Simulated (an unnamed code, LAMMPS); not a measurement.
# Gaps and forces of amorphous Al2O3 (155 atoms) up the ladder of functionals, part 3 of 3

Wanted: a ladder of functionals for amorphous Al2O3 (155 atoms) at one geometry.

unnamed code; Kohn-Sham DFT, PBE, PAW (set soft_2), plane waves.

The cell: 62 Al and 93 O. The quench rate of 20 K/ps far exceeds what a furnace or splat quench reaches. The network of bonds at the start is that of the classical potential that made the cell. The Brillouin zone is sampled at Γ only, in a cell whose shortest periodic width is 12 Å.

So far. Step 7 (Functional PBEsol): Forces differ from the reference by 39 meV/Å r.m.s., 9.0 % of their size; the pressure by -3.4 GPa and the gap by -0.090 eV. Step 8 (With basis.ecutwfc = "200 eV"): Forces differ from the reference by 349 meV/Å r.m.s., 81 % of their size; the energy by +4197 meV/atom, the pressure by +10 GPa and the gap by -0.56 eV.

## (10) The reference in detail

The comparisons rest on this run, so its electronic structure is set out here.

Neighbours are counted within 2.23 Å (O-Al).

Length of the force by element and coordination:

```csv
element,coordination,atoms,mean length of the force (eV/Å),spread,least,most
Al,all,62,0.529,0.273,0.106,1.24
Al,4,52,0.508,0.254,0.131,1.24
Al,5,10,0.638,0.335,0.106,1.16
O,all,93,0.757,0.344,0.159,1.74
O,2,23,0.946,0.350,0.345,1.74
O,3,68,0.697,0.320,0.159,1.67
O,4,2,0.600,0.245,0.354,0.845
```

Löwdin charges by element and coordination (they lack the spilled electrons, 0.041 e an atom on average):

```csv
element,coordination,atoms,mean charge (e),spread,least,most
Al,all,62,1.38,0.0266,1.30,1.44
Al,4,52,1.38,0.0204,1.33,1.44
Al,5,10,1.34,0.0211,1.30,1.37
O,all,93,-0.850,0.0185,-0.894,-0.796
O,2,23,-0.873,0.0154,-0.894,-0.844
O,3,68,-0.843,0.0112,-0.863,-0.796
O,4,2,-0.816,0.002,-0.818,-0.814
```

Density of states as counts of states in windows of 1 eV (from the Fermi level), total and the larger projections:

```csv
from (eV),to (eV),total,O p,Al p,Al s
-10,-9,14.9,11.1,0.9,2.5
-9,-8,58.8,44.7,4.7,7.9
-8,-7,65.4,51.4,8.3,3.8
-7,-6,86.9,72.3,10.0,2.4
-6,-5,99.0,87.6,8.1,1.2
-5,-4,96.6,89.5,4.5,0.5
-4,-3,89.8,84.9,2.8,0.2
-3,-2,40.1,38.1,1.2,0.1
-2,-1,6.5,6.2,0.2,0.0
-1,1,0.0,0.0,0.0,0.0
1,2,2.0,0.0,0.1,1.2
2,3,6.0,0.8,2.0,1.6
3,4,15.8,2.2,6.2,3.4
4,5,37.2,5.0,17.9,5.9
```

The curve was stored every 0.10 eV, coarse against its broadening of 0.08 eV, so these counts are rough.

Between -22 and -10 eV lie 186 more states.

The levels nearest the highest filled one (over half full), pooled over k-points and spins:

```csv
level less the highest filled one (eV),occupation
-0.974,2
-0.799,2
-0.683,2
-0.268,2
-0.254,2
0,2
2.72,0
4.09,0
4.23,0
4.28,0
4.42,0
4.57,0
```

Valence density in the ab plane at fractional z = 0.007, with atoms of Al and O within 0.2 Å of it. It is the smooth field of the valence electrons, not physical close to the nuclei.

Ten steps, logarithmic in the rise over the least value, from '0' (0.0 e/Å³) to '9' (6.5 e/Å³), each cell a mean:
```
11111111234553210000001124665320011
11222111246886311133321135787521001
11233211247997422478752124676421111
22232211135775323689973212343211222
33211111112333223578753223432112344
54212332101234433334322357875323566
43234565312468763211112369986322455
21135787422479864211111357874211222
00124676422356643111111124432100000
00012343322223322222211111110000000
11222222345432123566531111110000000
12332222478874224799852112211000111
12232112479984223688742112211122322
11222101357763212355432111111245542
23442111123322222232212333212356543
35665321222211346654224565432344432
35675422333322479985334677532122211
23454211333322468975223455431111111
11222111222211245553211222223432111
22212234321101123222111111246764222
33222467642112333222223222357875322
33223589964223455322234432245654322
22212478753223444321234432223322112
21111234432222222100112222333210111
```
Columns run along a (12.3 Å), rows up along b (12.3 Å). Atoms in or near the plane, at fractional coordinates: Al at (0.11, 0.79), Al at (0.83, 0.28), Al at (0.18, 0.23), Al at (0.86, 0.82), Al at (0.02, 0.44), O at (0.55, 0.85), O at (0.48, 0.29), O at (0.33, 0.90), O at (0.31, 0.48), O at (0.54, 0.50), O at (0.75, 0.72).

Electrostatic potential energy in the ab plane at fractional z = 0.007, with atoms of Al and O within 0.2 Å of it. With pseudopotentials it is smooth inside the atoms' cores, unlike the true potential.

Values in eV, 13 rows by 16 columns, each cell a mean:
```
 10   9   9   7  -1 -12   6  10  10  10   8   3 -14   5   8   8
  6   0   2   8   1 -24  -2   6 -12 -11   9   8  -6  -6  -5   6
 -2  -7  -9   4   9   6  -5  -7  -9  -7   6   4  -3  -6  -8   1
  4  -4  -8   3   9   1 -17   1   8   9   7 -18 -22   2   4   2
 10   8  -8  -8   4   3  -9   5   7   9   7   2   4  10  10  10
  7   8   2 -10  -3   7   7   4  -2   5   8   7   9  10  10   8
 -7  -1   6   4 -19 -19   8   7 -25 -11   8  10  10  10   8  -3
 -5  -4   8  10  -1 -10  -2   7   1  -8  -4   8   9   8   1  -7
  2  -4   5   5  -1  -7  -8  -8  -6  -8  -8  -6  -2  -6  -1   5
  9   0  -7  -7   1   2   3 -17 -11   6   5  -1  -6  -5  -6   7
  6   3  -7  -7   5   9   7  -4  -9   2   8   7   3 -11   2   4
 -5   6  -1 -25  -1   6   6  -3  -7   3   3  -6  -2  -9   0 -10
  2   8   7  -6  -6  -5   6   8   8   8   0  -9  -4   7   5  -2
```
Columns run along a (12.3 Å; values clipped at the 3rd and 97th percentile), rows up along b (12.3 Å). Atoms in or near the plane, at fractional coordinates: Al at (0.11, 0.79), Al at (0.83, 0.28), Al at (0.18, 0.23), Al at (0.86, 0.82), Al at (0.02, 0.44), O at (0.55, 0.85), O at (0.48, 0.29), O at (0.33, 0.90), O at (0.31, 0.48), O at (0.54, 0.50), O at (0.75, 0.72).

Mean Löwdin charges: Al +1.38, O -0.85 e (they miss 0.85 % of the electrons, so they add up to more than the cell's charge). The largest share in the top eV of filled states is O p (96 % of the projected weight), and in the lowest eV of empty states Al s (63 % of the projected weight).

## (11) Local order

These statistics describe the geometry on which the runs were made.

Density 2.85 g/cm³, 11.89 Å³ an atom.

g(r), total and by pair (bins of 0.1 Å):

```csv
r (Å),total,O-O,O-Al,Al-Al
1.55,0.00,0.00,0.00,0.00
1.65,1.13,0.00,2.36,0.00
1.75,5.05,0.00,10.50,0.00
1.85,2.88,0.00,6.01,0.00
1.95,0.52,0.00,1.07,0.00
2.05,0.21,0.00,0.43,0.00
2.15,0.03,0.00,0.05,0.00
2.25,0.07,0.00,0.15,0.00
2.35,0.09,0.00,0.18,0.00
2.45,0.20,0.56,0.00,0.00
2.55,0.38,0.73,0.20,0.12
2.65,1.21,2.93,0.22,0.32
2.75,1.69,3.71,0.30,1.33
2.85,1.56,3.46,0.35,0.94
2.95,1.85,3.36,0.41,2.80
3.05,1.51,1.93,0.46,3.68
3.15,1.38,1.06,0.79,3.84
3.25,1.07,0.87,0.77,2.46
3.35,0.99,0.76,0.91,1.77
3.45,0.78,0.48,0.92,1.03
3.55,0.94,0.62,1.37,0.36
3.65,0.92,0.51,1.37,0.46
3.75,0.90,0.50,1.30,0.59
3.85,0.89,0.41,1.41,0.41
3.95,0.91,0.54,1.28,0.59
4.05,0.94,0.46,1.38,0.70
4.15,1.08,0.37,1.65,0.97
4.25,1.15,0.58,1.72,0.71
4.35,1.00,0.65,1.40,0.61
4.45,1.12,0.84,1.50,0.62
4.55,1.12,0.85,1.38,0.99
4.65,1.05,1.06,1.11,0.85
4.75,1.00,1.25,0.83,0.92
4.85,0.82,1.23,0.50,0.88
4.95,0.86,1.36,0.46,0.96
5.05,0.95,1.54,0.52,0.93
5.15,1.03,1.67,0.61,0.81
5.25,1.06,1.30,0.68,1.63
5.35,1.03,1.43,0.73,1.04
5.45,1.11,1.50,0.73,1.36
5.55,1.05,1.33,0.77,1.26
5.65,0.94,0.95,0.74,1.53
5.75,1.06,1.02,0.98,1.41
5.85,1.07,0.93,1.14,1.16
```

Bonds by pair of elements; cutoffs follow the first minimum of g(r), held within bounds set by covalent radii, and pairs that aren't listed don't count as bonded:

```csv
pair A-B,cutoff (Å),bonds,mean length (Å),spread (Å),shortest (Å),B about A,A about B
O-Al,2.23,258,1.79,0.085,1.64,2.77,4.16
```

How many atoms have how many bonded neighbours:

```csv
element,mean,2,3,4,5
Al,4.16,0,0,52,10
O,2.77,23,68,2,0
```

Oxygen atoms by the number of network formers (Si, P, Ge, B, Al, As, Ga) bound to them:

```csv
network formers bound to O,O atoms,per cent
0,0,0
1,0,0
2,23,24.7
3,68,73.1
4,2,2.2
```

Network units: each former by its oxygen neighbours and how many of them bridge to another former:

```csv
former,O neighbours,bridging O,atoms
Al,4,4,52
Al,5,5,10
```

Rings of the network by King's shortest-path rule, up to 12 atoms, one path for each pair of neighbours; H, halogens, alkali and alkaline-earth atoms are left out, and the last column divides by all other atoms, bonded or not:

```csv
ring size (atoms),rings,per network atom
4,15,0.097
6,55,0.355
8,92,0.594
10,42,0.271
12,11,0.071
```

First main peaks of g(r), for some of the pairs, lie near 2.8 Å (O-O) and 1.8 Å (O-Al). Counting bonds as in the table, 84 % of Al atoms have 4 and 73 % of O atoms have 3 bonded neighbours. 25 % of the oxygens bridge two formers (Al) and 0 % are non-bridging; 73 % join three; 2 % join four. The commonest Al unit has 4 oxygens, 4 of them shared with other formers (52 of 62 atoms). Rings of 8 atoms are the most common (43 % of those counted); sizes run from 4 to 12, where the search stops.

Local excerpt of 10 atoms (numbers count through the whole input) about O68, which has 2 bonded neighbours where the commonest count for O is 3; x, y, z are measured from there.

```csv
atom,x,y,z,distance (Å),bonds,Löwdin charge (e),Fx,Fy,Fz (eV/Å)
O68,0.00,0.00,0.00,0.00,2,-0.85,0.05,-1.08,1.00
Al8,-0.42,1.61,-0.09,1.67,4,1.38,-0.42,0.20,-0.69
Al34,1.18,-0.78,-1.05,1.76,4,1.37,-0.27,0.37,0.25
Al28,-1.71,-1.46,0.70,2.36,4,1.33,-0.12,0.25,-0.77
O122,-2.48,0.10,1.02,2.68,3,-0.85,0.30,-0.18,0.93
O127,0.37,-1.14,-2.45,2.73,2,-0.89,0.47,-0.39,-1.63
O91,0.05,2.23,-1.70,2.81,3,-0.85,0.50,-0.15,-0.49
O76,2.77,0.03,-0.49,2.81,3,-0.84,-0.03,0.51,-0.13
O112,-1.76,-2.03,-0.88,2.83,2,-0.89,-0.41,-0.83,-0.38
O88,-0.53,-2.28,1.72,2.90,3,-0.85,-0.26,-0.24,0.79
```

The column of bonds counts only the pairs O-Al within 2.23 Å; other neighbours, such as metal atoms beside each other in a compound, aren't counted, and periodic images can show an atom twice.

## (12) Results

| Property | Result |
| --- | --- |
| free energy per atom | -556.7907 eV/atom |
| pressure | 6.083 GPa |
| r.m.s. force component | 0.4307 eV/Å |
| gap (highest filled to lowest empty level) | 2.717 eV |
| wall time of the 6 DFT runs | 7.2 min |

In words: In order of size, the gap is 2.60 eV (LDA), 2.63 eV (PBEsol), 2.72 eV (PBE), 3.34 eV (r2SCAN) and 4.36 eV (HSE06). Among the changes of functional, dispersion, potentials or spin set against this reference, functional LDA moves the forces most, by 111 meV/Å r.m.s. (26 %). The gap changes by +1.64 eV with HSE06.

Between filled and empty levels lie 2.72 eV (at Γ alone); a semilocal functional tends to put such gaps too low. In a disordered cell it changes from sample to sample, and tail or defect levels can set it. Counting bonds as in the table, 84 % of Al atoms have 4 and 73 % of O atoms have 3 bonded neighbours. 25 % of the oxygens bridge two formers (Al) and 0 % are non-bridging; 73 % join three; 2 % join four.

Caveats: The geometry was minimised with a classical potential after classical dynamics and isn't relaxed at this level: its force components are 0.43 eV/Å r.m.s. The stress is far from hydrostatic: its diagonal is 7.7, 6.0, 4.5 GPa, compression counted positive. The pressure of 6.1 GPa belongs to a cell and atoms that aren't relaxed at this level.

Calculation beside experiment:

```csv
quantity,measured,this cell,difference,method of the measurement
number of O about Al,4.73,4.16,-12.0 %,27Al MAS NMR
```

The cell differs from the measured neighbour counts by up to 12.0 %. The network comes from the model that made the cell; DFT did not move the atoms, so distances and counts test that model. Our coordination numbers hang on a cutoff, and experiments count neighbours in their own ways.

Measured cost of this study's runs, whether or not they are used above (Al2O3, 155 atoms), on shared hosts:

| program | run | level | k-mesh | cutoff | hardware | wall time |
| --- | --- | --- | --- | --- | --- | --- |
| unnamed code | SCF and DOS | PBE | 1×1×1 | 420 eV | 4 threads of Intel Xeon 6975P-C (Granite Rapids) | 21 s |
| unnamed code | SCF and DOS | HSE06 | 1×1×1 | 420 eV | 4 threads of Intel Xeon 6975P-C (Granite Rapids) | 5.4 min |
| unnamed code | SCF and DOS | r2SCAN | 1×1×1 | 500 eV | 4 threads of Intel Xeon 6975P-C (Granite Rapids) | 39 s |
| unnamed code | SCF and DOS | LDA | 1×1×1 | 420 eV | 4 threads of Intel Xeon 6975P-C (Granite Rapids) | 19 s |
| unnamed code | SCF and DOS | PBEsol | 1×1×1 | 420 eV | 4 threads of Intel Xeon 6975P-C (Granite Rapids) | 20 s |
| unnamed code | SCF and DOS (altered settings) | PBE | 1×1×1 | 200 eV | 4 threads of Intel Xeon 6975P-C (Granite Rapids) | 8.7 s |

[Logs are printed without paths, hosts, clocks, repeated set-up lines and the standing remarks that a program may print on its own settings, such as how far it seeks lower states.]

[Hosts, paths, dates, database ids (printed as entryN), source tags and the programs' standing remarks are cut or masked in the printed files.]
